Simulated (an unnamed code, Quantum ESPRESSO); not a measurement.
# From contact to tunnelling: a Pb chain with one bond drawn out, part 2 of 5

Aim: how the conductance falls as the barrier grows, for a Pb chain with one bond drawn out.

Quantum ESPRESSO 7.5; plane-wave DFT, PBE, GBRV ultrasoft pseudopotentials; cross-check by the unnamed code with PAW datasets.

So far. Step 2 (SCF with pw.x, 0.3 Å): The run needed 12 iterations to bring the estimated error under 1e-07 Ry; the largest force on any atom, held or free, is 0.49 eV/Å.

### 3. The open system, 0.3 Å

Level of this step: transmission by pwcond, lead and junction from one cell; plane-wave DFT, PBE, GBRV ultrasoft pseudopotentials (Quantum ESPRESSO).

prefixt takes both regions from one run: the lead from 0 to bdl, the scattering region from bdl to bds (units of alat). ikind = 1 puts the same lead on both sides. The program's T_tot counts both spins in a run without spin; the tables below give T per spin.

Input file j0.cond.in:

```
&inputcond
  outdir = './out'
  prefixt = 'j0.scf'
  tran_file = 'j0.cond.dat'
  bdl = 0.7733333333
  bds = 3.9066666667
  ikind = 1
  ewind = 4.0
  epsproj = 1e-05
  nz1 = 7
  energy0 = 2.0
  denergy = -0.1
/
1
  0.00000000 0.00000000 1.00000000
41
```

Started as:

```console
> OMP_NUM_THREADS=1 mpirun -n 4 pwcond.x -in j0.cond.in > j0.cond.out
```

The log of the run:

```text
[banner, memory and clock lines left out]
Program PWCOND v.7.5 starts

          URL

     ./out/j0.scf.save/

     IMPORTANT: XC functional enforced from input :
     Exchange-correlation= PBE
                           (   1   4   3   4   0   0   0)
     Any further DFT definition will be discarded
     Please, verify this is what you really want

     Check: negative core charge=   -0.000002

     negative rho (up, down):  1.618E-01 0.000E+00
     Reading collected, re-writing distributed wavefunctions

===== INPUT FILE containing all the regions =====

     GEOMETRY:

     lattice parameter (alat)  =      14.1729  a.u.
     the volume                =   11122.0988 (a.u.)^3
     the cross section         =     200.8724 (a.u.)^2
     l of the unit cell        =       3.9067 (alat)
     number of atoms/cell      =           10
     number of atomic types    =            1

     crystal axes: (cart. coord. in units of alat)
               a(1) = (  1.0000  0.0000  0.0000 )
               a(2) = (  0.0000  1.0000  0.0000 )
               a(3) = (  0.0000  0.0000  3.9067 )

   Cartesian axes

     site n.     atom                  positions (alat units)
          1        Pb     tau(  1)=(  0.5000  0.5000  3.9067  )
          2        Pb     tau(  2)=(  0.5000  0.5000  0.3867  )
          3        Pb     tau(  3)=(  0.5000  0.5000  0.7733  )
          4        Pb     tau(  4)=(  0.5000  0.5000  1.1600  )
          5        Pb     tau(  5)=(  0.5000  0.5000  1.5467  )
          6        Pb     tau(  6)=(  0.5000  0.5000  1.9733  )
          7        Pb     tau(  7)=(  0.5000  0.5000  2.3600  )
          8        Pb     tau(  8)=(  0.5000  0.5000  2.7467  )
          9        Pb     tau(  9)=(  0.5000  0.5000  3.1333  )
         10        Pb     tau( 10)=(  0.5000  0.5000  3.5200  )

     nr1s                      =           54
     nr2s                      =           54
     nr3s                      =          216
     nr1sx                     =           54
     nr2sx                     =           54
     nr3sx                     =          216
     nr1                       =           60
     nr2                       =           60
     nr3                       =          240
     nr1x                      =           60
     nr2x                      =           60
     nr3x                      =          240

 _______________________________
  Radii of nonlocal spheres:

     type       ibeta     ang. mom.          radius (alat units)
       Pb         1         0                    0.1640
       Pb         2         0                    0.1640
       Pb         3         1                    0.1640
       Pb         4         1                    0.1640
       Pb         5         2                    0.1640
       Pb         6         2                    0.1640
----- General information -----

--- T calc. with identical leads (ikind=1) ---

     nrx                       =           54
     nry                       =           54
     nz1                       =            7

     energy0               =         2.0E+00
     denergy               =        -1.0E-01
     nenergy               =         41
     ecut2d                =         3.4E+01
     ewind                 =         4.0E+00
     epsproj               =         1.0E-05

     number of k_|| points=    1
                       cryst. coord.
        k(    1) = (   0.0000000   0.0000000), wk =   1.0000000
----- Information about left/right lead -----

     nocros                   =           18
     noins                    =           18
     norb                     =           54
     norbf                    =          162
     nrz                      =           43

      iorb      type   ibeta   ang. mom.   m       position (alat)
        1        1       1        0        1   taunew(   1)=(  0.5000  0.5000  0.0000)
        2        1       2        0        1   taunew(   2)=(  0.5000  0.5000  0.0000)
        3        1       3        1        1   taunew(   3)=(  0.5000  0.5000  0.0000)
        4        1       3        1        2   taunew(   4)=(  0.5000  0.5000  0.0000)
        5        1       3        1        3   taunew(   5)=(  0.5000  0.5000  0.0000)
        6        1       4        1        1   taunew(   6)=(  0.5000  0.5000  0.0000)
        7        1       4        1        2   taunew(   7)=(  0.5000  0.5000  0.0000)
        8        1       4        1        3   taunew(   8)=(  0.5000  0.5000  0.0000)
        9        1       5        2        1   taunew(   9)=(  0.5000  0.5000  0.0000)
       10        1       5        2        2   taunew(  10)=(  0.5000  0.5000  0.0000)
       11        1       5        2        3   taunew(  11)=(  0.5000  0.5000  0.0000)
       12        1       5        2        4   taunew(  12)=(  0.5000  0.5000  0.0000)
       13        1       5        2        5   taunew(  13)=(  0.5000  0.5000  0.0000)
       14        1       6        2        1   taunew(  14)=(  0.5000  0.5000  0.0000)
       15        1       6        2        2   taunew(  15)=(  0.5000  0.5000  0.0000)
       16        1       6        2        3   taunew(  16)=(  0.5000  0.5000  0.0000)
       17        1       6        2        4   taunew(  17)=(  0.5000  0.5000  0.0000)
       18        1       6        2        5   taunew(  18)=(  0.5000  0.5000  0.0000)
       19        1       1        0        1   taunew(  19)=(  0.5000  0.5000  0.3867)
       20        1       2        0        1   taunew(  20)=(  0.5000  0.5000  0.3867)
       21        1       3        1        1   taunew(  21)=(  0.5000  0.5000  0.3867)
       22        1       3        1        2   taunew(  22)=(  0.5000  0.5000  0.3867)
       23        1       3        1        3   taunew(  23)=(  0.5000  0.5000  0.3867)
       24        1       4        1        1   taunew(  24)=(  0.5000  0.5000  0.3867)
       25        1       4        1        2   taunew(  25)=(  0.5000  0.5000  0.3867)
       26        1       4        1        3   taunew(  26)=(  0.5000  0.5000  0.3867)
       27        1       5        2        1   taunew(  27)=(  0.5000  0.5000  0.3867)
       28        1       5        2        2   taunew(  28)=(  0.5000  0.5000  0.3867)
       29        1       5        2        3   taunew(  29)=(  0.5000  0.5000  0.3867)
       30        1       5        2        4   taunew(  30)=(  0.5000  0.5000  0.3867)
       31        1       5        2        5   taunew(  31)=(  0.5000  0.5000  0.3867)
       32        1       6        2        1   taunew(  32)=(  0.5000  0.5000  0.3867)
       33        1       6        2        2   taunew(  33)=(  0.5000  0.5000  0.3867)
       34        1       6        2        3   taunew(  34)=(  0.5000  0.5000  0.3867)
[...]
150        1       4        1        1   taunew( 150)=(  0.5000  0.5000  3.1333)
      151        1       4        1        2   taunew( 151)=(  0.5000  0.5000  3.1333)
      152        1       4        1        3   taunew( 152)=(  0.5000  0.5000  3.1333)
      153        1       5        2        1   taunew( 153)=(  0.5000  0.5000  3.1333)
      154        1       5        2        2   taunew( 154)=(  0.5000  0.5000  3.1333)
      155        1       5        2        3   taunew( 155)=(  0.5000  0.5000  3.1333)
      156        1       5        2        4   taunew( 156)=(  0.5000  0.5000  3.1333)
      157        1       5        2        5   taunew( 157)=(  0.5000  0.5000  3.1333)
      158        1       6        2        1   taunew( 158)=(  0.5000  0.5000  3.1333)
      159        1       6        2        2   taunew( 159)=(  0.5000  0.5000  3.1333)
      160        1       6        2        3   taunew( 160)=(  0.5000  0.5000  3.1333)
      161        1       6        2        4   taunew( 161)=(  0.5000  0.5000  3.1333)
      162        1       6        2        5   taunew( 162)=(  0.5000  0.5000  3.1333)
 ngper, shell number =          545          70
 ngper, n2d =          545         177
---  E-Ef =    2.0000000  k =    0.0000000   0.0000000
---  ie =          1  ik =          1
 Nchannels of the left tip =            3
 Right moving states:
   k1(2pi/a)   k2(2pi/a)   E-Ef (eV)
  -0.2418490  -0.0000191   2.0000000
  -0.2418490  -0.0000191   2.0000000
   0.4091127  -0.0000103   2.0000000
 Left moving states:
   k1(2pi/a)   k2(2pi/a)   E-Ef (eV)
   0.2418490  -0.0000191   2.0000000
   0.2418490  -0.0000191   2.0000000
  -0.4091127  -0.0000103   2.0000000

 to transmit
 Band j to band i transmissions and reflections:
    j         i     |T_ij|^2    |R_ij|^2

    1 -->     1     0.85876     0.14010
    1 -->     2     0.00000     0.00114
    1 -->     3     0.00000     0.00000
   Total T_j, R_j =    0.85876  0.14124

    2 -->     1     0.00000     0.00114
    2 -->     2     0.85876     0.14010
    2 -->     3     0.00000     0.00000
   Total T_j, R_j =    0.85876  0.14124

    3 -->     1     0.00000     0.00000
    3 -->     2     0.00000     0.00000
    3 -->     3     0.97511     0.02489
   Total T_j, R_j =    0.97511  0.02489

E-Ef(ev), T(x2 spins) =    2.0000000   5.3852554
---  E-Ef =    1.9000000  k =    0.0000000   0.0000000
---  ie =          2  ik =          1
 Nchannels of the left tip =            3
 Right moving states:
   k1(2pi/a)   k2(2pi/a)   E-Ef (eV)
  -0.2598072  -0.0000192   1.9000000
  -0.2598072  -0.0000192   1.9000000
   0.4024411  -0.0000103   1.9000000
 Left moving states:
   k1(2pi/a)   k2(2pi/a)   E-Ef (eV)
   0.2598072  -0.0000192   1.9000000
   0.2598072  -0.0000192   1.9000000
  -0.4024411  -0.0000103   1.9000000

 to transmit
 Band j to band i transmissions and reflections:
    j         i     |T_ij|^2    |R_ij|^2

    1 -->     1     0.85948     0.13909
    1 -->     2     0.00000     0.00143
    1 -->     3     0.00000     0.00000
   Total T_j, R_j =    0.85948  0.14052

    2 -->     1     0.00000     0.00143
    2 -->     2     0.85948     0.13909
    2 -->     3     0.00000     0.00000
   Total T_j, R_j =    0.85948  0.14052

    3 -->     1     0.00000     0.00000
    3 -->     2     0.00000     0.00000
    3 -->     3     0.97525     0.02475
   Total T_j, R_j =    0.97525  0.02475

E-Ef(ev), T(x2 spins) =    1.9000000   5.3884115
---  E-Ef =    1.8000000  k =    0.0000000   0.0000000
---  ie =          3  ik =          1
 Nchannels of the left tip =            3
 Right moving states:
   k1(2pi/a)   k2(2pi/a)   E-Ef (eV)
  -0.2776110  -0.0000194   1.8000000
  -0.2776110  -0.0000194   1.8000000
   0.3957458  -0.0000103   1.8000000
 Left moving states:
   k1(2pi/a)   k2(2pi/a)   E-Ef (eV)
   0.2776110  -0.0000194   1.8000000
   0.2776110  -0.0000194   1.8000000
  -0.3957458  -0.0000103   1.8000000

 to transmit
 Band j to band i transmissions and reflections:
    j         i     |T_ij|^2    |R_ij|^2

    1 -->     1     0.86005     0.13817
    1 -->     2     0.00000     0.00177
    1 -->     3     0.00000     0.00000
   Total T_j, R_j =    0.86005  0.13995

    2 -->     1     0.00000     0.00177
    2 -->     2     0.86005     0.13817
    2 -->     3     0.00000     0.00000
   Total T_j, R_j =    0.86005  0.13995

    3 -->     1     0.00000     0.00000
    3 -->     2     0.00000     0.00000
    3 -->     3     0.97541     0.02459
   Total T_j, R_j =    0.97541  0.02459

E-Ef(ev), T(x2 spins) =    1.8000000   5.3910320
[... further energies and points left out ...]
---  E-Ef =   -1.8000000  k =    0.0000000   0.0000000
---  ie =         39  ik =          1
 Nchannels of the left tip =            1
 Right moving states:
   k1(2pi/a)   k2(2pi/a)   E-Ef (eV)
   0.1106392  -0.0000097  -1.8000000
 Left moving states:
   k1(2pi/a)   k2(2pi/a)   E-Ef (eV)
  -0.1106392  -0.0000097  -1.8000000

 to transmit
 Band j to band i transmissions and reflections:
    j         i     |T_ij|^2    |R_ij|^2

    1 -->     1     0.94906     0.05094
   Total T_j, R_j =    0.94906  0.05094

E-Ef(ev), T(x2 spins) =   -1.8000000   1.8981190
---  E-Ef =   -1.9000000  k =    0.0000000   0.0000000
---  ie =         40  ik =          1
 Nchannels of the left tip =            1
 Right moving states:
   k1(2pi/a)   k2(2pi/a)   E-Ef (eV)
   0.0985263  -0.0000097  -1.9000000
 Left moving states:
   k1(2pi/a)   k2(2pi/a)   E-Ef (eV)
  -0.0985263  -0.0000097  -1.9000000

 to transmit
 Band j to band i transmissions and reflections:
    j         i     |T_ij|^2    |R_ij|^2

    1 -->     1     0.94075     0.05925
   Total T_j, R_j =    0.94075  0.05925

E-Ef(ev), T(x2 spins) =   -1.9000000   1.8814999
---  E-Ef =   -2.0000000  k =    0.0000000   0.0000000
---  ie =         41  ik =          1
 Nchannels of the left tip =            1
 Right moving states:
   k1(2pi/a)   k2(2pi/a)   E-Ef (eV)
   0.0852431  -0.0000096  -2.0000000
 Left moving states:
   k1(2pi/a)   k2(2pi/a)   E-Ef (eV)
  -0.0852431  -0.0000096  -2.0000000

 to transmit
 Band j to band i transmissions and reflections:
    j         i     |T_ij|^2    |R_ij|^2

    1 -->     1     0.92643     0.07357
   Total T_j, R_j =    0.92643  0.07357

E-Ef(ev), T(x2 spins) =   -2.0000000   1.8528560
   T_tot     2.00000      0.53853E+01
   T_tot     1.90000      0.53884E+01
   T_tot     1.80000      0.53910E+01
   T_tot     1.70000      0.53956E+01
   T_tot     1.60000      0.54026E+01
   T_tot     1.50000      0.54114E+01
   T_tot     1.40000      0.54210E+01
   T_tot     1.30000      0.54306E+01
   T_tot     1.20000      0.54409E+01
   T_tot     1.10000      0.54536E+01
   T_tot     1.00000      0.54712E+01
   T_tot     0.90000      0.54956E+01
   T_tot     0.80000      0.55274E+01
   T_tot     0.70000      0.55646E+01
   T_tot     0.60000      0.55061E+01
   T_tot     0.50000      0.56334E+01
   T_tot     0.40000      0.56610E+01
   T_tot     0.30000      0.56812E+01
   T_tot     0.20000      0.56983E+01
   T_tot     0.10000      0.57169E+01
   T_tot    -0.00000      0.57374E+01
   T_tot    -0.10000      0.57492E+01
   T_tot    -0.20000      0.57236E+01
   T_tot    -0.30000      0.56080E+01
   T_tot    -0.40000      0.53481E+01
   T_tot    -0.50000      0.49451E+01
   T_tot    -0.60000      0.40895E+01
   T_tot    -0.70000      0.19451E+01
   T_tot    -0.80000      0.19429E+01
   T_tot    -0.90000      0.19405E+01
   T_tot    -1.00000      0.19380E+01
   T_tot    -1.10000      0.19352E+01
   T_tot    -1.20000      0.19323E+01
   T_tot    -1.30000      0.19291E+01
   T_tot    -1.40000      0.19255E+01
   T_tot    -1.50000      0.19213E+01
   T_tot    -1.60000      0.19159E+01
   T_tot    -1.70000      0.19087E+01
   T_tot    -1.80000      0.18981E+01
   T_tot    -1.90000      0.18815E+01
   T_tot    -2.00000      0.18529E+01

Note: The following floating-point exceptions are signalling: IEEE_UNDERFLOW_FLAG
Note: The following floating-point exceptions are signalling: IEEE_UNDERFLOW_FLAG
Note: The following floating-point exceptions are signalling: IEEE_UNDERFLOW_FLAG
Note: The following floating-point exceptions are signalling: IEEE_UNDERFLOW_FLAG
```

Read from the output:

```
lead channels at the Fermi level, one spin : 3
transmission at the Fermi level, one spin  : 2.869
conductance                                : 2.869 G₀
```

Per spin. The open channels by energy, zero at the Fermi level:

energy (eV), open channels and a bar from the least value:
```
    -2.00       1.00 
    -1.90       1.00 
    -1.70       1.00 
    -1.60       1.00 
    -1.40       1.00 
    -1.30       1.00 
    -1.20       1.00 
    -1.00       1.00 
    -0.90       1.00 
    -0.80       1.00 
    -0.60       3.00 ##############################
    -0.50       3.00 ##############################
    -0.30       3.00 ##############################
    -0.20       3.00 ##############################
    -0.10       3.00 ##############################
     0.00       3.00 ##############################
     0.10       3.00 ##############################
     0.20       3.00 ##############################
     0.30       3.00 ##############################
     0.50       3.00 ##############################
     0.60       3.00 ##############################
     0.80       3.00 ##############################
     0.90       3.00 ##############################
     1.00       3.00 ##############################
     1.20       3.00 ##############################
     1.30       3.00 ##############################
     1.40       3.00 ##############################
     1.60       3.00 ##############################
     1.70       3.00 ##############################
     1.90       3.00 ##############################
     2.00       3.00 ##############################
```

Per spin. Table of transmission by energy, zero at the Fermi level:

| energy (eV) | transmission |
| --- | --- |
| -2.00 | 0.926 |
| -1.90 | 0.941 |
| -1.70 | 0.954 |
| -1.60 | 0.958 |
| -1.40 | 0.963 |
| -1.30 | 0.965 |
| -1.20 | 0.966 |
| -1.00 | 0.969 |
| -0.90 | 0.970 |
| -0.80 | 0.971 |
| -0.60 | 2.04 |
| -0.50 | 2.47 |
| -0.30 | 2.80 |
| -0.20 | 2.86 |
| -0.10 | 2.87 |
| 0.00 | 2.87 |
| 0.10 | 2.86 |
| 0.20 | 2.85 |
| 0.30 | 2.84 |
| 0.50 | 2.82 |
| 0.60 | 2.75 |
| 0.80 | 2.76 |
| 0.90 | 2.75 |
| 1.00 | 2.74 |
| 1.20 | 2.72 |
| 1.30 | 2.72 |
| 1.40 | 2.71 |
| 1.60 | 2.70 |
| 1.70 | 2.70 |
| 1.90 | 2.69 |
| 2.00 | 2.69 |

(Part 2 of 5 ends here.)

[Logs are printed without paths, hosts, clocks, repeated set-up lines and the standing remarks that a program may print on its own settings, such as how far it seeks lower states.]

[Hosts, paths, dates, database ids (printed as entryN), source tags and the programs' standing remarks are cut or masked in the printed files.]

[Maps of the electrostatic potential energy from the unnamed code leave out the sawtooth potential of an applied field or a dipole correction, so their vacuum need not be flat; planar profiles and work functions include it.]
